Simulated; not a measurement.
**Simulated STM of Ag(531)**

What would an STM show on Ag(531) at several biases?

Main program and level: unnamed code; plane-wave DFT, PBE, built-in PAW, in the first sound run; inputs show where later runs differ.

### Step 1. Set-up

The cell holds 11 atoms: 11 Ag. Its edges and angles: a = 5.009 Å, b = 5.009 Å, c = 23.913 Å, α = 90.0°, β = 90.0°, γ = 99.6°. Vacuum lies along c.

### Step 2. Relaxation

The structure is relaxed first, because levels and dipoles at a surface follow the positions of the outer atoms.

Input file input.yaml:

```yaml
crystal:
  lattice:
    - [5.00920652, 0.0, 0.0]
    - [-0.83486775, 4.93914424, 0.0]
    - [0.0, 0.0, 23.9133618037]
  atoms:
    - { symbol: Ag, position: [0.77142857, 0.62857143, 0.3554498138] }
    - { symbol: Ag, position: [0.02857143, 0.17142857, 0.384359851] }
    - { symbol: Ag, position: [0.28571429, 0.71428571, 0.4132698883] }
    - { symbol: Ag, position: [0.54285714, 0.25714286, 0.4421799255] }
    - { symbol: Ag, position: [0.8, 0.8, 0.4710899628] }
    - { symbol: Ag, position: [0.05714286, 0.34285714, 0.5] }
    - { symbol: Ag, position: [0.31428571, 0.88571429, 0.5289100372] }
    - { symbol: Ag, position: [0.57142857, 0.42857143, 0.5578200745] }
    - { symbol: Ag, position: [0.82857143, 0.97142857, 0.5867301117] }
    - { symbol: Ag, position: [0.08571429, 0.51428571, 0.615640149] }
    - { symbol: Ag, position: [0.34285714, 0.05714286, 0.6445501862] }
kpoints:
  mp_grid: { grid: [6, 6, 1] }
hamiltonian:
  xc: pbe
scf:
  occupations: { method: fermi_dirac, width: 0.1 }
  convergence: { dr2_threshold: 1.0e-08 }
efield:
  axis: 3
  dipole_correction: true
  ramp_position: 0.97
  ramp_width: 0.06
relax:
  f_tol: 0.015
  max_steps: 90
  constraints: [{ sites: [0, 1, 2] }]
output:
  write_potential: true
  write_density: true
  volumetric_format: npy
```

Started as:

```console
$ dft run input.yaml --threads 4 --pin off --max-ram 6144MiB --backend cpu --events-out ev --progress --plain --runs-dir out
```

Numbers of over 12 decimals in the logs are rounded to 6 here.

Log:

```text
Engine: dft, x86_64-unknown-linux-gnu
Pseudopotentials: kind: paw
Pseudopotential: Ag, paw, valence charge 19, recommended cutoff 420 eV (normal), Ag.paw
Functional definition: PBE
  parameter kappa = 0.804
  parameter beta = 0.066725
  exchange = pbe_x(kappa = kappa, mu = beta*pi^2/3)
  correlation = pbe_c(beta = beta)
Crystal: 11 atoms, lattice volume = 591.645 Å³
Basis set: ecut = 420 eV, 11613 PW (Γ), exchange–correlation on 72×72×320 points (8 copies of the dense FFT grid, shifted against one another)
Bands: 126, of which v1, the nominal top of the filled ones, is band 105 counted from 1 (104 counted from 0)
Symmetry: 1 space group operations
k-points: 20 of 36 (time reversal used)
Non-local potential: Ag, projectors of the file, l = 0: 3, l = 1: 2, l = 2: 2, l = 3: 1
PAW form: soft (Blöchl's): semilocal exchange-correlation on the pseudo side does not see the compensation charge
PAW one-centre angular grid: Ag, 590 points (default); XC on 64 Gauss nodes
Initial density: superposition of atomic densities (neutral atoms: chi_scale 0, normalization atom), corrected by the library's trained network
Initial wavefunctions: pseudopotential atomic-orbital guess
Functional: x = pbe(κ = 0.804, μ = 0.219515), c = pbe(β = 0.066725)
SCF iter   1: F=—  HF=-83493.235767 eV  |F-HF|=—  |Δ(HF+E_count)|=         —  Δρ=1.04e-3  dr2=7.56e-3  ethr=1.77e-3  p=-0.000 e·Å  D=-2.11e-10 V/Å  ΔV_dip=0.00 eV  dr2_dipole=2.98e-9  V_vac-E_F(+/−)=4.06/4.06 eV  ⟨swp⟩=6.7  Hψ=10091  notcnv=0  defer=125
efield: sawtooth ramp at fractional position 0.9700 (set: `efield.ramp_position`, or a place that a band, a saddle search or an elastic batch's reference lends), width 0.0600; the density the first Hamiltonian is built on has a dipole p = -0.000 e·Å; the dipole correction subtracts the counter field D = -2.11e-10 V/Å, which shifts the + side's vacuum level by +0.00 eV against the − side's; the planar-averaged density in the ramp window peaks in size at 2.4e-6 e/Å³
preconditioner: auto → LDOS  [metal: Δε(μ)=0.094 eV  Ē_g=8.684 eV  σ=0.100 eV  W_gap=0.23  n_scr=120 (ndim 8)  ℏωp=16.8 eV  f_vac=0.622  D(μ)=2.58/eV (n_scr^D=6)  β→1.0]
SCF iter   2: F=—  HF=-83493.251775 eV  |F-HF|=—  |Δ(HF+E_count)|=   1.60e-2  Δρ=1.14e-3  dr2=7.33e-3  ethr=3.62e-6  p=-0.000 e·Å  D=-5.69e-7 V/Å  ΔV_dip=0.00 eV  dr2_dipole=3.71e-9  V_vac-E_F(+/−)=4.03/4.03 eV  ⟨swp⟩=3.0  Hψ=6313  notcnv=0  defer=187
SCF iter   3: F=—  HF=-83493.250144 eV  |F-HF|=—  |Δ(HF+E_count)|=   1.63e-3  Δρ=4.97e-4  dr2=1.13e-3  ethr=3.51e-6  p=-0.000 e·Å  D=-3.26e-6 V/Å  ΔV_dip=0.00 eV  dr2_dipole=1.29e-9  V_vac-E_F(+/−)=4.04/4.04 eV  ⟨swp⟩=2.0  Hψ=4520  notcnv=0  defer=187
SCF iter   4: F=—  HF=-83493.249825 eV  |F-HF|=—  |Δ(HF+E_count)|=   3.19e-4  Δρ=6.11e-5  dr2=3.64e-5  ethr=5.41e-7  p=0.000 e·Å  D=4.12e-7 V/Å  ΔV_dip=-0.00 eV  dr2_dipole=8.93e-11  V_vac-E_F(+/−)=4.03/4.03 eV  ⟨swp⟩=2.4  Hψ=4053  notcnv=0  defer=187
SCF iter   5: F=—  HF=-83493.249838 eV  |F-HF|=—  |Δ(HF+E_count)|=   1.28e-5  Δρ=3.29e-5  dr2=7.40e-6  ethr=1.74e-8  p=-0.000 e·Å  D=-7.41e-7 V/Å  ΔV_dip=0.00 eV  dr2_dipole=9.14e-13  V_vac-E_F(+/−)=4.03/4.03 eV  ⟨swp⟩=2.0  Hψ=3542  notcnv=0  defer=187
SCF iter   6: F=—  HF=-83493.249958 eV  |F-HF|=—  |Δ(HF+E_count)|=   1.20e-4  Δρ=7.36e-6  dr2=3.30e-7  ethr=3.54e-9  p=0.000 e·Å  D=8.78e-8 V/Å  ΔV_dip=-0.00 eV  dr2_dipole=3.97e-13  V_vac-E_F(+/−)=4.03/4.03 eV  ⟨swp⟩=2.0  Hψ=3677  notcnv=0  defer=184
SCF iter   7: F=—  HF=-83493.249958 eV  |F-HF|=—  |Δ(HF+E_count)|=   1.42e-7  Δρ=2.72e-6  dr2=4.76e-8  ethr=1.58e-10  p=-0.000 e·Å  D=-1.56e-7 V/Å  ΔV_dip=0.00 eV  dr2_dipole=2.20e-14  V_vac-E_F(+/−)=4.03/4.03 eV  ⟨swp⟩=3.1  Hψ=5623  notcnv=0  defer=184
SCF iter   8: F=-83493.249958 eV  HF=-83493.249958 eV  |F-HF|=1.14e-9  |Δ(HF+E_count)|=   5.40e-8  Δρ=1.07e-6  dr2=6.79e-9  ethr=4.78e-12  p=0.000 e·Å  D=7.86e-8 V/Å  ΔV_dip=-0.00 eV  dr2_dipole=4.39e-13  V_vac-E_F(+/−)=4.03/4.03 eV  ⟨swp⟩=8.9  Hψ=14998  notcnv=0
SCF 1 converged in 8 iterations: F = -83493.249958 eV  dr2 = 6.79e-9
  greatest PAW one-centre occupation: 1.000 electrons in one spin orbital (limit 2), on the Ag atom at site 4 (counted from 0), in its partial waves of l = 0
relax step   1: F+E_penalty+E_count = -83493.24995795 eV  Δ(F+E_penalty+E_count) = +0.000e0 eV  max|allowed force component| = 3.206e-1 eV/Å  Δτ_max = 0.0000 Å  (8 SCF iters, accepted)
Initial density: handed on by an earlier stage of this run
Initial wavefunctions: those handed on with the density
iter 1 solved again at ethr=3.36e-5 eV; its pass at ethr=3.10e-3 eV (dr2=7.02e-2 eV) is discarded
SCF iter   1: F=—  HF=-83493.318869 eV  |F-HF|=—  |Δ(HF+E_count)|=         —  Δρ=3.48e-3  dr2=6.66e-2  ethr=3.36e-5  p=0.000 e·Å  D=7.99e-8 V/Å  ΔV_dip=-0.00 eV  dr2_dipole=2.10e-6  V_vac-E_F(+/−)=4.05/4.05 eV  ⟨swp⟩=2.0  Hψ=9909  notcnv=0  defer=199
efield: sawtooth ramp at fractional position 0.9700 (set: `efield.ramp_position`, or a place that a band, a saddle search or an elastic batch's reference lends), width 0.0600; the density the first Hamiltonian is built on has a dipole p = 0.000 e·Å; the dipole correction subtracts the counter field D = 7.99e-8 V/Å, which shifts the + side's vacuum level by -0.00 eV against the − side's; the planar-averaged density in the ramp window peaks in size at 1.4e-7 e/Å³
preconditioner: auto → LDOS  [metal: Δε(μ)=0.131 eV  Ē_g=8.597 eV  σ=0.100 eV  W_gap=0.29  n_scr=120 (ndim 8)  ℏωp=16.8 eV  f_vac=0.619  D(μ)=2.75/eV (n_scr^D=6)  β→1.0]
SCF iter   2: F=—  HF=-83493.312850 eV  |F-HF|=—  |Δ(HF+E_count)|=   6.02e-3  Δρ=2.71e-3  dr2=7.11e-2  ethr=3.19e-5  p=-0.001 e·Å  D=-2.00e-4 V/Å  ΔV_dip=0.00 eV  dr2_dipole=8.37e-3  V_vac-E_F(+/−)=4.05/4.04 eV  ⟨swp⟩=2.0  Hψ=4412  notcnv=0  defer=199
SCF iter   3: F=—  HF=-83493.296579 eV  |F-HF|=—  |Δ(HF+E_count)|=   1.63e-2  Δρ=3.82e-4  dr2=9.21e-4  ethr=3.19e-5  p=-0.004 e·Å  D=-1.27e-3 V/Å  ΔV_dip=0.03 eV  dr2_dipole=1.30e-4  V_vac-E_F(+/−)=4.07/4.04 eV  ⟨swp⟩=2.0  Hψ=3973  notcnv=0  defer=199
SCF iter   4: F=—  HF=-83493.296746 eV  |F-HF|=—  |Δ(HF+E_count)|=   1.66e-4  Δρ=3.79e-4  dr2=8.73e-4  ethr=4.41e-7  p=-0.005 e·Å  D=-1.40e-3 V/Å  ΔV_dip=0.03 eV  dr2_dipole=1.78e-7  V_vac-E_F(+/−)=4.07/4.04 eV  ⟨swp⟩=2.2  Hψ=4646  notcnv=0  defer=199
SCF iter   5: F=—  HF=-83493.296540 eV  |F-HF|=—  |Δ(HF+E_count)|=   2.06e-4  Δρ=3.76e-5  dr2=7.04e-6  ethr=4.18e-7  p=-0.005 e·Å  D=-1.47e-3 V/Å  ΔV_dip=0.04 eV  dr2_dipole=2.44e-8  V_vac-E_F(+/−)=4.07/4.04 eV  ⟨swp⟩=2.0  Hψ=4265  notcnv=0  defer=199
[...]
SCF iter   6: F=—  HF=-83493.303634 eV  |F-HF|=—  |Δ(HF+E_count)|=   1.09e-4  Δρ=1.18e-5  dr2=8.49e-7  ethr=4.06e-9  p=-0.005 e·Å  D=-1.40e-3 V/Å  ΔV_dip=0.03 eV  dr2_dipole=4.44e-8  V_vac-E_F(+/−)=4.07/4.04 eV  ⟨swp⟩=2.0  Hψ=4367  notcnv=0  defer=204
SCF iter   7: F=—  HF=-83493.303634 eV  |F-HF|=—  |Δ(HF+E_count)|=   1.28e-7  Δρ=2.81e-6  dr2=7.28e-8  ethr=4.06e-10  p=-0.005 e·Å  D=-1.40e-3 V/Å  ΔV_dip=0.03 eV  dr2_dipole=1.01e-8  V_vac-E_F(+/−)=4.07/4.04 eV  ⟨swp⟩=2.0  Hψ=4224  notcnv=0  defer=204
SCF iter   8: F=—  HF=-83493.303634 eV  |F-HF|=—  |Δ(HF+E_count)|=   2.86e-8  Δρ=1.59e-6  dr2=1.54e-8  ethr=3.48e-11  p=-0.005 e·Å  D=-1.40e-3 V/Å  ΔV_dip=0.03 eV  dr2_dipole=1.07e-10  V_vac-E_F(+/−)=4.07/4.04 eV  ⟨swp⟩=2.0  Hψ=4316  notcnv=0  defer=204
SCF iter   9: F=-83493.303634 eV  HF=-83493.303634 eV  |F-HF|=1.18e-9  |Δ(HF+E_count)|=   1.18e-9  Δρ=4.44e-7  dr2=1.10e-9  ethr=4.78e-12  p=-0.005 e·Å  D=-1.40e-3 V/Å  ΔV_dip=0.03 eV  dr2_dipole=6.29e-11  V_vac-E_F(+/−)=4.07/4.04 eV  ⟨swp⟩=8.0  Hψ=14684  notcnv=0
SCF 3 converged in 9 iterations: F = -83493.303634 eV  dr2 = 1.10e-9
relax step   3: F+E_penalty+E_count = -83493.30363434 eV  Δ(F+E_penalty+E_count) = -6.964e-3 eV  max|allowed force component| = 8.344e-3 eV/Å  Δτ_max = 0.0456 Å  (9 SCF iters, accepted)
SCF iter   1: F=—  HF=-83493.304087 eV  |F-HF|=—  |Δ(HF+E_count)|=         —  Δρ=3.50e-4  dr2=7.25e-4  ethr=3.00e-6  p=-0.005 e·Å  D=-1.40e-3 V/Å  ΔV_dip=0.03 eV  dr2_dipole=9.86e-7  V_vac-E_F(+/−)=4.07/4.04 eV  ⟨swp⟩=3.4  Hψ=4884  notcnv=0  defer=204
efield: sawtooth ramp at fractional position 0.9700 (set: `efield.ramp_position`, or a place that a band, a saddle search or an elastic batch's reference lends), width 0.0600; the density the first Hamiltonian is built on has a dipole p = -0.005 e·Å; the dipole correction subtracts the counter field D = -1.40e-3 V/Å, which shifts the + side's vacuum level by +0.03 eV against the − side's; the planar-averaged density in the ramp window peaks in size at 3.5e-7 e/Å³
preconditioner: auto → LDOS  [metal: Δε(μ)=0.122 eV  Ē_g=8.631 eV  σ=0.100 eV  W_gap=0.28  n_scr=120 (ndim 8)  ℏωp=16.8 eV  f_vac=0.620  D(μ)=2.66/eV (n_scr^D=6)  β→1.0]
SCF iter   2: F=—  HF=-83493.303917 eV  |F-HF|=—  |Δ(HF+E_count)|=   1.70e-4  Δρ=2.60e-4  dr2=3.60e-4  ethr=3.47e-7  p=-0.005 e·Å  D=-1.40e-3 V/Å  ΔV_dip=0.03 eV  dr2_dipole=7.07e-6  V_vac-E_F(+/−)=4.07/4.04 eV  ⟨swp⟩=2.1  Hψ=4743  notcnv=0  defer=204
SCF iter   3: F=—  HF=-83493.303807 eV  |F-HF|=—  |Δ(HF+E_count)|=   1.10e-4  Δρ=2.39e-5  dr2=3.28e-6  ethr=1.72e-7  p=-0.005 e·Å  D=-1.42e-3 V/Å  ΔV_dip=0.03 eV  dr2_dipole=3.03e-7  V_vac-E_F(+/−)=4.07/4.04 eV  ⟨swp⟩=2.0  Hψ=3891  notcnv=0  defer=204
SCF iter   4: F=—  HF=-83493.303877 eV  |F-HF|=—  |Δ(HF+E_count)|=   6.92e-5  Δρ=1.58e-5  dr2=1.40e-6  ethr=1.57e-9  p=-0.005 e·Å  D=-1.45e-3 V/Å  ΔV_dip=0.03 eV  dr2_dipole=1.33e-9  V_vac-E_F(+/−)=4.07/4.04 eV  ⟨swp⟩=3.0  Hψ=5393  notcnv=0  defer=204
SCF iter   5: F=—  HF=-83493.303876 eV  |F-HF|=—  |Δ(HF+E_count)|=   2.74e-7  Δρ=3.62e-6  dr2=5.58e-8  ethr=6.72e-10  p=-0.005 e·Å  D=-1.44e-3 V/Å  ΔV_dip=0.03 eV  dr2_dipole=7.27e-10  V_vac-E_F(+/−)=4.07/4.04 eV  ⟨swp⟩=2.0  Hψ=4229  notcnv=0  defer=204
SCF iter   6: F=-83493.303876 eV  HF=-83493.303876 eV  |F-HF|=1.26e-8  |Δ(HF+E_count)|=   1.75e-8  Δρ=9.02e-7  dr2=3.90e-9  ethr=4.78e-12  p=-0.005 e·Å  D=-1.44e-3 V/Å  ΔV_dip=0.03 eV  dr2_dipole=1.22e-10  V_vac-E_F(+/−)=4.07/4.04 eV  ⟨swp⟩=8.4  Hψ=14735  notcnv=0
SCF 4 converged in 6 iterations: F = -83493.303876 eV  dr2 = 3.90e-9
relax step   4: F+E_penalty+E_count = -83493.30387640 eV  Δ(F+E_penalty+E_count) = -2.421e-4 eV  max|allowed force component| = 3.352e-3 eV/Å  Δτ_max = 0.0147 Å  (6 SCF iters, accepted)
NSCF: frozen V_eff on 20 k-points
the band table was solved once a step of the walk had ended and its energy, with any forces and stress, was formed, with the checks that follow a solve (13457 applications of the Hamiltonian). They found nothing against the state; the energy, forces and stress were not computed again (output.eigenvalues in the input reference)
WARN: The output density's exchange-correlation potential varies sharply where the density is thin. Do not read a vacuum level from v_tot or v_xc, or from such a field of the output density. On a cell that repeats whose density bears no net charge and no dipole along the vacuum's axis use v_es (v_loc + v_h of the components); under efield.dipole_correction with no amplitude use v_es + v_field, which holds any externa [...]
SCF converged after 6 iterations
Free energy (F): -83493.303876 eV
Harris-Foulkes:  -83493.303876 eV  (|F-HF|=1.26e-8)
Internal energy: -83493.211845 eV  (E = F + TS)
E sigma→0 (E₀):  -83493.257861 eV
Entropy (-TS):   -0.092031 eV (-8.366 meV/atom)
Fermi energy:    2.732907 eV
Dipole field:    D = -0.001435 V/Å  (p = -0.004690 e·Å, saw-weighted, corrected)
Work function:   Φ+ = 4.0715 eV   Φ− = 4.0372 eV
Levels:          The Fermi level and band energies are counted from a zero that moves with the ramp; work functions are not
--- Per-component energies (eV) ---
  E_band       = -5585.239241
  E_kinetic    = 5799.099325
  E_local      = -317154.101139  (includes V_loc(G=0)·N_el)
  E_nonlocal   = 884.013837
  E_hartree    = 155998.367158
  E_xc         = -2027.639110
  E_vxc        = -2575.340710  (∫ρ·V_xc dr)
  E_paw        = -42927.164022  (= ΣΔE_a)
  E_vpaw       = -4535.657515  (= ΣTr[D̂ρ^β])
  E_aug_tail   = 0.003542  (compensation charges beyond the density's cutoff)
  E_efield     = 0.000003  (sawtooth field / dipole correction)
  E_vefield    = 0.009918  (∫n·V_field dr)
  E_ewald      = 115934.208561
  E_smearing   = -0.092031  (= −TS)
  E_closure    = -0.000000  (closes the sum)
  Σ components = -83493.303876   (vs F -83493.303876, Δ=0.00e0)
--- Forces (eV/Å), atoms counted from 1 ---
  atom   1  Ag     0.00323524     0.02434445     0.27980018
  atom   2  Ag    -0.01223537     0.01004292    -0.06732834
  atom   3  Ag    -0.00112938    -0.02714992    -0.21318419
  atom   4  Ag     0.00335250     0.00059078    -0.00051745
  atom   5  Ag     0.00138558    -0.00146990    -0.00270713
  atom   6  Ag     0.00144404    -0.00098307    -0.00029105
  atom   7  Ag     0.00023887     0.00012330     0.00129463
  atom   8  Ag    -0.00113842    -0.00008583     0.00069726
  atom   9  Ag    -0.00000853     0.00036047     0.00052554
  atom  10  Ag     0.00150673    -0.00285368     0.00033221
  atom  11  Ag     0.00327487    -0.00286195     0.00137378
  max |Σ_I F_I| component: 7.39e-5 eV/Å
--- Band table (eV; the first three rows and the last of 20) ---
  k-point 0: bands = [... 101 lower, 0.8359, 2.8418, 3.2139, 4.2411, 4.3854, 4.4600, 5.0143, 5.5370, ... 17 higher]
  k-point 1: bands = [... 101 lower, 0.9997, 1.8574, 3.0492, 3.3101, 3.9896, 4.7037, 5.1162, 5.3537, ... 17 higher]
  k-point 2: bands = [... 101 lower, 0.3179, 1.4124, 1.7644, 3.4408, 3.6778, 3.9328, 5.1147, 5.3200, ... 17 higher]
  k-point 19: bands = [... 101 lower, 1.0532, 1.3420, 1.4789, 1.4904, 2.0670, 2.8436, 3.4170, 3.6808, ... 17 higher]
--- Relaxed structure (4 steps of the walk, 4 accepted, 0 SCFs on fresh bases) ---
  F+E_penalty+E_count = -83493.30387640 eV   max|allowed force component| = 3.352e-3 eV/Å
  atoms:
    - { symbol: Ag, position: [0.77142857, 0.62857143, 0.355450] }
    - { symbol: Ag, position: [0.028571, 0.17142857, 0.384360] }
    - { symbol: Ag, position: [0.28571429, 0.71428571, 0.4132698883] }
    - { symbol: Ag, position: [0.542319, 0.253859, 0.440757] }
    - { symbol: Ag, position: [0.801799, 0.795644, 0.471534] }
    - { symbol: Ag, position: [0.063397, 0.335480, 0.501904] }
    - { symbol: Ag, position: [0.325253, 0.877279, 0.530822] }
    - { symbol: Ag, position: [0.587271, 0.423480, 0.561687] }
    - { symbol: Ag, position: [0.840761, 0.959569, 0.591998] }
    - { symbol: Ag, position: [0.098613, 0.502253, 0.619560] }
    - { symbol: Ag, position: [0.355833, 0.045147, 0.643864] }
```

Run time: 82 s. Hardware: 4 threads of Intel Xeon Platinum 8559C (Emerald Rapids), shared host; peak memory 2.2 GiB.

The steps of the relaxation:

| step | energy less that of the first step (eV) | largest force component (eV/Å) |
| --- | --- | --- |
| 1 | 0.0000 | 0.3206 |
| 2 | -0.0467 | 0.1105 |
| 3 | -0.0537 | 0.0083 |
| 4 | -0.0539 | 0.0034 |

The atoms that moved most (Å):

```
atom     dx      dy      dz  length
 Ag9  0.071  -0.059   0.126   0.156
Ag10  0.075  -0.059   0.094   0.134
 Ag8  0.084  -0.025   0.092   0.127
Ag11  0.075  -0.059  -0.016   0.097
 Ag7  0.062  -0.042   0.046   0.088
 Ag6  0.037  -0.036   0.046   0.069
 Ag4  0.000  -0.016  -0.034   0.038
 Ag5  0.013  -0.022   0.011   0.027
```

Final coordinates:

```cif
data_structure
_symmetry_space_group_name_H-M 'P 1'
_symmetry_Int_Tables_number 1
_cell_length_a 5.0092
_cell_length_b 5.0092
_cell_length_c 23.9134
_cell_angle_alpha 90.000
_cell_angle_beta 90.000
_cell_angle_gamma 99.594
_cell_volume 591.65
loop_
_atom_site_label
_atom_site_type_symbol
_atom_site_fract_x
_atom_site_fract_y
_atom_site_fract_z
_atom_site_occupancy
Ag1 Ag 0.77143 0.62857 0.35545 1
Ag2 Ag 0.02857 0.17143 0.38436 1
Ag3 Ag 0.28571 0.71429 0.41327 1
Ag4 Ag 0.54232 0.25386 0.44076 1
Ag5 Ag 0.80180 0.79564 0.47153 1
Ag6 Ag 0.06340 0.33548 0.50190 1
Ag7 Ag 0.32525 0.87728 0.53082 1
Ag8 Ag 0.58727 0.42348 0.56169 1
Ag9 Ag 0.84076 0.95957 0.59200 1
Ag10 Ag 0.09861 0.50225 0.61956 1
Ag11 Ag 0.35583 0.04515 0.64386 1
```

Numbers from this step:

```
energy at zero smearing        : -83493.2579 eV
work function, upper face      : 4.072 eV
work function, lower face      : 4.037 eV
dipole along the normal        : -0.004690 e·Å
step between the vacuum levels : 0.03431 eV
```

The relaxation took 4 steps and lowered the energy by 0.054 eV; the largest force on the free atoms ends at 0.0034 eV/Å.

The work function of the upper face is 4.07 eV.

(Part 1 of 3 ends here.)

[Logs are printed without paths, hosts, clocks, repeated set-up lines and the standing remarks that a program may print on its own settings, such as how far it seeks lower states.]

[Hosts, paths, dates, database ids (printed as entryN), source tags and the programs' standing remarks are cut or masked in the printed files.]
